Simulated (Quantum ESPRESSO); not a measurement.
## Carriers in CdPbS2 (invented, CuAu-ordered zincblende type)

Wanted: the gap, valleys, effective masses and constant-relaxation-time transport of CdPbS2 (invented, CuAu-ordered zincblende type).

Program: Quantum ESPRESSO 7.5. Level of theory: DFT PBEsol, scalar-relativistic, plane waves, GBRV ultrasoft pseudopotentials. Results are calculated unless marked as measured.

## (1) Set-up

The structure is tetragonal, space group P-4m2 (No. 115). Conventional cell: a = 4.131 Å, b = 4.131 Å, c = 5.843 Å, α = 90.00°, β = 90.00°, γ = 90.00°. Nearest to Cd lie 4 S at 2.53 Å. Pb has 4 S at 2.53 Å nearest. Nearest to S lie 2 Cd at 2.53 Å and 2 Pb at 2.53 Å. Farther neighbours and most contacts between anions are not listed.

## (2) A first look on a coarse mesh

A cheap first run: it tells metal from semiconductor and sets the mesh and the occupations of what follows.

Contents of probe.in:

```
&control
   calculation = 'scf'
   prefix = 'x'
   outdir = './tmp'
   pseudo_dir = './pseudo'
   tprnfor = .true.
   tstress = .true.
   verbosity = 'high'
/
&system
   ibrav = 0
   nat = 4
   ntyp = 3
   ecutwfc = 40.0
   ecutrho = 240.0
   occupations = 'smearing'
   smearing = 'gaussian'
   degauss = 0.01
/
&electrons
   conv_thr = 1.0d-07
   mixing_beta = 0.7
   electron_maxstep = 100
/
ATOMIC_SPECIES
 Cd    112.4140  Cd.upf
 Pb    207.2000  Pb.upf
 S      32.0600  S.upf
CELL_PARAMETERS angstrom
     4.131470000    0.000000000    0.000000000
     0.000000000    4.131470000    0.000000000
     0.000000000    0.000000000    5.842780000
ATOMIC_POSITIONS crystal
 Cd     0.000000000   0.000000000   0.000000000
 Pb     0.500000000   0.500000000   0.500000000
 S      0.000000000   0.500000000   0.250000000
 S      0.500000000   0.000000000   0.750000000
K_POINTS automatic
 4 4 4 0 0 0
```

On the command line:

```sh
$ OMP_NUM_THREADS=1 mpirun -n 4 pw.x -nk 4 -in probe.in > probe.out
```

The program printed:

```text
Program PWSCF v.7.5

     This program is part of the open-source Quantum ESPRESSO suite
     for quantum simulation of materials; please cite
         "P. Giannozzi et al., J. Phys.:Condens. Matter 21 395502 (2009);
         "P. Giannozzi et al., J. Phys.:Condens. Matter 29 465901 (2017);
         "P. Giannozzi et al., J. Chem. Phys. 152 154105 (2020);
     in publications or presentations arising from this work. More details at

     Message from routine setup:
     using ibrav=0 with symmetry is DISCOURAGED, use correct ibrav instead

     G-vector sticks info
     --------------------
     sticks:   dense  smooth     PW     G-vecs:    dense   smooth      PW
     Sum        1177     777    241                42367    23149    3841

     Using Slab Decomposition

     bravais-lattice index     =            0
     lattice parameter (alat)  =       7.8073  a.u.
     unit-cell volume          =     673.0159 (a.u.)^3
     number of atoms/cell      =            4
     number of atomic types    =            3
     number of electrons       =        38.00
     number of Kohn-Sham states=           23
     kinetic-energy cutoff     =      40.0000  Ry
     charge density cutoff     =     240.0000  Ry
     scf convergence threshold =      1.0E-07
     mixing beta               =       0.7000
     number of iterations used =            8  plain     mixing
     Exchange-correlation= SLA  PW   PSX  PSC
                           (   1   4  10   8   0   0   0)

     celldm(1)=   7.807347  celldm(2)=   0.000000  celldm(3)=   0.000000
     celldm(4)=   0.000000  celldm(5)=   0.000000  celldm(6)=   0.000000

     crystal axes: (cart. coord. in units of alat)
               a(1) = (   1.000000   0.000000   0.000000 )
               a(2) = (   0.000000   1.000000   0.000000 )
               a(3) = (   0.000000   0.000000   1.414213 )

     reciprocal axes: (cart. coord. in units 2 pi/alat)
               b(1) = (  1.000000  0.000000  0.000000 )
               b(2) = (  0.000000  1.000000  0.000000 )
               b(3) = (  0.000000  0.000000  0.707107 )

     PseudoPot. # 1 for Cd read from file:
     ./pseudo/Cd.upf
     Pseudo is Ultrasoft + core correction, Zval = 12.0
     Using radial grid of  889 points,  6 beta functions with:
                l(1) =   0
                l(2) =   0
                l(3) =   1
                l(4) =   1
                l(5) =   2
                l(6) =   2
     Q(r) pseudized with  6 coefficients,  rinner =    1.000   1.000   1.000
                                                       1.000   1.000

     PseudoPot. # 2 for Pb read from file:
     ./pseudo/Pb.upf
     Pseudo is Ultrasoft + core correction, Zval = 14.0
     Using radial grid of  899 points,  6 beta functions with:
                l(1) =   0
                l(2) =   0
                l(3) =   1
                l(4) =   1
                l(5) =   2
                l(6) =   2
     Q(r) pseudized with  6 coefficients,  rinner =    1.000   1.000   1.000
                                                       1.000   1.000

     PseudoPot. # 3 for S  read from file:
     ./pseudo/S.upf
     Pseudo is Ultrasoft + core correction, Zval =  6.0
     Using radial grid of  907 points,  6 beta functions with:
                l(1) =   0
                l(2) =   0
                l(3) =   1
                l(4) =   1
                l(5) =   2
                l(6) =   2
     Q(r) pseudized with  8 coefficients,  rinner =    1.300   1.300   1.300
                                                       1.300   1.300

     atomic species   valence    mass     pseudopotential
     Cd               12.00   112.41400     Cd( 1.00)
     Pb               14.00   207.20000     Pb( 1.00)
     S                 6.00    32.06000     S ( 1.00)

      8 Sym. Ops. (no inversion) found

                                    s                        frac. trans.

      isym =  1     identity

 cryst.   s( 1) = (     1          0          0      )
                  (     0          1          0      )
                  (     0          0          1      )

 cart.    s( 1) = (  1.0000000  0.0000000  0.0000000 )
                  (  0.0000000  1.0000000  0.0000000 )
                  (  0.0000000  0.0000000  1.0000000 )

      isym =  2     180 deg rotation - cart. axis [0,0,1]

 cryst.   s( 2) = (    -1          0          0      )
                  (     0         -1          0      )
                  (     0          0          1      )

 cart.    s( 2) = ( -1.0000000  0.0000000  0.0000000 )
                  (  0.0000000 -1.0000000  0.0000000 )
                  (  0.0000000  0.0000000  1.0000000 )

      isym =  3     180 deg rotation - cart. axis [1,1,0]

 cryst.   s( 3) = (     0          1          0      )
                  (     1          0          0      )
                  (     0          0         -1      )

 cart.    s( 3) = (  0.0000000  1.0000000  0.0000000 )
                  (  1.0000000  0.0000000  0.0000000 )
                  (  0.0000000  0.0000000 -1.0000000 )

      isym =  4     180 deg rotation - cart. axis [1,-1,0]

 cryst.   s( 4) = (     0         -1          0      )
                  (    -1          0          0      )
                  (     0          0         -1      )

 cart.    s( 4) = (  0.0000000 -1.0000000  0.0000000 )
                  ( -1.0000000  0.0000000  0.0000000 )
                  (  0.0000000  0.0000000 -1.0000000 )

      isym =  5     inv. 180 deg rotation - cart. axis [0,1,0]

 cryst.   s( 5) = (     1          0          0      )
[...]
cart.    s( 5) = (  1.0000000  0.0000000  0.0000000 )
[...]
isym =  6     inv. 180 deg rotation - cart. axis [1,0,0]

 cryst.   s( 6) = (    -1          0          0      )
[...]
cart.    s( 6) = ( -1.0000000  0.0000000  0.0000000 )
[...]
isym =  7     inv.  90 deg rotation - cart. axis [0,0,-1]

 cryst.   s( 7) = (     0          1          0      )
                  (    -1          0          0      )
                  (     0          0         -1      )

 cart.    s( 7) = (  0.0000000 -1.0000000  0.0000000 )
                  (  1.0000000  0.0000000  0.0000000 )
                  (  0.0000000  0.0000000 -1.0000000 )

      isym =  8     inv.  90 deg rotation - cart. axis [0,0,1]

 cryst.   s( 8) = (     0         -1          0      )
                  (     1          0          0      )
                  (     0          0         -1      )

 cart.    s( 8) = (  0.0000000  1.0000000  0.0000000 )
                  ( -1.0000000  0.0000000  0.0000000 )
[...]
occupation numbers
[...]
k = 0.2500 0.2500 0.0000 (  2875 PWs)   bands (ev):

[...]
occupation numbers
[...]
k = 0.2500 0.2500 0.1768 (  2879 PWs)   bands (ev):

[...]
occupation numbers
[...]
k = 0.2500 0.2500-0.3536 (  2912 PWs)   bands (ev):

[...]
occupation numbers
[...]
k = 0.2500-0.5000 0.0000 (  2872 PWs)   bands (ev):

[...]
occupation numbers
[...]
k = 0.2500-0.5000 0.1768 (  2878 PWs)   bands (ev):

[...]
occupation numbers
[...]
k = 0.2500-0.5000-0.3536 (  2880 PWs)   bands (ev):

[...]
4.6824   4.9856   8.2573  10.3186  11.0626  11.7317  12.8963

     occupation numbers
[...]
1.0000   1.0000   1.0000   0.0000   0.0000   0.0000   0.0000

          k =-0.5000-0.5000 0.0000 (  2856 PWs)   bands (ev):

[...]
4.1445   4.6063   8.2329   9.0629   9.0629  10.4496  15.2871

     occupation numbers
[...]
1.0000   1.0000   1.0000   0.0221   0.0221   0.0000   0.0000

          k =-0.5000-0.5000 0.1768 (  2856 PWs)   bands (ev):

    -8.8669  -8.8669  -8.6554  -8.6353  -8.5421  -4.8437  -4.8437  -1.4204
    -0.7003  -0.6041  -0.5609  -0.4379  -0.4379   2.5041   3.5830   3.9107
     3.9107   4.3402   8.6198   9.8211   9.8211  11.0351  14.5197

     occupation numbers
     1.0000   1.0000   1.0000   1.0000   1.0000   1.0000   1.0000   1.0000
     1.0000   1.0000   1.0000   1.0000   1.0000   1.0000   1.0000   1.0000
     1.0000   1.0000   0.9953   0.0000   0.0000   0.0000   0.0000

          k =-0.5000-0.5000-0.3536 (  2896 PWs)   bands (ev):

    -8.8679  -8.8679  -8.6555  -8.6350  -8.5412  -4.8422  -4.8422  -1.2683
    -0.7396  -0.7013  -0.5965  -0.3977  -0.3977   2.6275   3.4912   3.7008
     3.7008   4.0639   9.0394  11.0647  11.0647  11.8329  12.8017

     occupation numbers
     1.0000   1.0000   1.0000   1.0000   1.0000   1.0000   1.0000   1.0000
     1.0000   1.0000   1.0000   1.0000   1.0000   1.0000   1.0000   1.0000
     1.0000   1.0000   0.0385   0.0000   0.0000   0.0000   0.0000

     the Fermi energy is     8.8693 ev

!    total energy              =    -326.43272011 Ry
     estimated scf accuracy    <       0.00000003 Ry
     smearing contrib. (-TS)   =      -0.00031387 Ry
     internal energy E=F+TS    =    -326.43240624 Ry

     The total energy is F=E-TS. E is the sum of the following terms:
     one-electron contribution =     -81.75978475 Ry
     hartree contribution      =      67.74411767 Ry
     xc contribution           =    -119.09569034 Ry
     ewald contribution        =    -193.32104883 Ry

     convergence has been achieved in   8 iterations

     negative rho (up, down):  3.739E-02 0.000E+00

     Forces acting on atoms (cartesian axes, Ry/au):

     atom    1 type  1   force =     0.00000000    0.00000000    0.00000000
     atom    2 type  2   force =     0.00000000    0.00000000    0.00000000
     atom    3 type  3   force =     0.00000000    0.00000000   -0.09450965
     atom    4 type  3   force =     0.00000000    0.00000000    0.09450965
     The non-local contrib.  to forces
     atom    1 type  1   force =     0.00000000    0.00000000    0.00000000
     atom    2 type  2   force =     0.00000000    0.00000000    0.00000000
     atom    3 type  3   force =     0.00000000    0.00000000   -0.16396749
     atom    4 type  3   force =     0.00000000    0.00000000    0.16396749
     The ionic contribution  to forces
     atom    1 type  1   force =    -0.00000000   -0.00000000   -0.00000000
     atom    2 type  2   force =     0.00000000    0.00000000    0.00000000
     atom    3 type  3   force =    -0.00000000   -0.00000000   -0.92868186
     atom    4 type  3   force =     0.00000000   -0.00000000    0.92868186
     The local contribution  to forces
     atom    1 type  1   force =     0.00000000    0.00000000   -0.00000000
     atom    2 type  2   force =     0.00000000    0.00000000    0.00000000
     atom    3 type  3   force =     0.00000000   -0.00000000    0.98806481
     atom    4 type  3   force =    -0.00000000   -0.00000000   -0.98806481
     The core correction contribution to forces
[...]
The Hubbard contrib.    to forces
     atom    1 type  1   force =     0.00000000    0.00000000    0.00000000
     atom    2 type  2   force =     0.00000000    0.00000000    0.00000000
     atom    3 type  3   force =     0.00000000    0.00000000    0.00000000
     atom    4 type  3   force =     0.00000000    0.00000000    0.00000000
     The SCF correction term to forces
     atom    1 type  1   force =     0.00000000    0.00000000   -0.00000000
     atom    2 type  2   force =     0.00000000    0.00000000   -0.00000000
     atom    3 type  3   force =     0.00000000   -0.00000000   -0.00018188
     atom    4 type  3   force =     0.00000000   -0.00000000    0.00018188

     Total force =     0.133657     Total SCF correction =     0.000257

     Computing stress (Cartesian axis) and pressure

     negative rho (up, down):  3.739E-02 0.000E+00
          total   stress  (Ry/bohr**3)                   (kbar)     P=      131.04
   0.00090311   0.00000000   0.00000000          132.85        0.00        0.00
   0.00000000   0.00090311   0.00000000            0.00      132.85        0.00
   0.00000000   0.00000000   0.00086622            0.00        0.00      127.43

     kinetic stress (kbar)  10140.68      0.00      0.00
                                0.00  10140.68      0.00
                                0.00      0.00  10131.87

     local   stress (kbar)     20.17     -0.00      0.00
                               -0.00     20.17     -0.00
                                0.00     -0.00    188.61

     nonloc. stress (kbar)   3354.70      0.00      0.00
                                0.00   3354.70      0.00
                                0.00      0.00   3358.75

     hartree stress (kbar)   4955.05      0.00      0.00
                                0.00   4955.05      0.00
                                0.00      0.00   4897.14

     exc-cor stress (kbar)  13275.37      0.00     -0.00
                                0.00  13275.37      0.00
                               -0.00      0.00  13275.46

     corecor stress (kbar) -17565.23      0.00     -0.00
                                0.00 -17565.23     -0.00
                               -0.00     -0.00 -17564.85

     ewald   stress (kbar) -14047.88     -0.00      0.00
                               -0.00 -14047.88      0.00
                                0.00      0.00 -14159.56

     hubbard stress (kbar)      0.00      0.00      0.00
                                0.00      0.00      0.00
                                0.00      0.00      0.00

     DFT-D   stress (kbar)      0.00      0.00      0.00
[...]
XDM     stress (kbar)      0.00      0.00      0.00
[...]
dft-nl  stress (kbar)      0.00      0.00      0.00
                                0.00      0.00      0.00
                                0.00      0.00      0.00

     TS-vdW  stress (kbar)      0.00      0.00      0.00
                                0.00      0.00      0.00
                                0.00      0.00      0.00

     MDB     stress (kbar)      0.00      0.00      0.00
                                0.00      0.00      0.00
                                0.00      0.00      0.00

     3D-RISM stress (kbar)      0.00      0.00      0.00
                                0.00      0.00      0.00
                                0.00      0.00      0.00

     Writing all to output data dir ./tmp/x.save/ :
     XML data file, charge density, pseudopotentials, collected wavefunctions

   JOB DONE.
```

It took 8.7 s on 4 MPI ranks of Arm Neoverse V1, shared host; peak memory 0.1 GiB.

This step gave:

```
free energy                  : -4441.3434 eV
energy per atom              : -1110.3353 eV
volume per atom              : 24.93 Å³
pressure                     : 13.10 GPa
gap on the ground-state mesh : 0 eV
```

Force by atom:

| atom | x (eV/Å) | y (eV/Å) | z (eV/Å) | size |
| --- | --- | --- | --- | --- |
| Cd1 | 0.00 | 0.00 | 0.00 | 0.00 |
| Pb2 | 0.00 | 0.00 | 0.00 | 0.00 |
| S3 | 0.00 | 0.00 | -2.43 | 2.43 |
| S4 | 0.00 | 0.00 | 2.43 | 2.43 |

The cell starts compressed (13.1 GPa), and the mesh shows no gap.

(Continued in part 2 of 7.)

[Launcher and loader lines and one remark on files are left out of these logs.]

[Logs are printed without paths, hosts, clocks, repeated set-up lines and the standing remarks that a program may print on its own settings, such as how far it seeks lower states.]

[Hosts, paths, dates, database ids (printed as entryN), source tags and the programs' standing remarks are cut or masked in the printed files.]
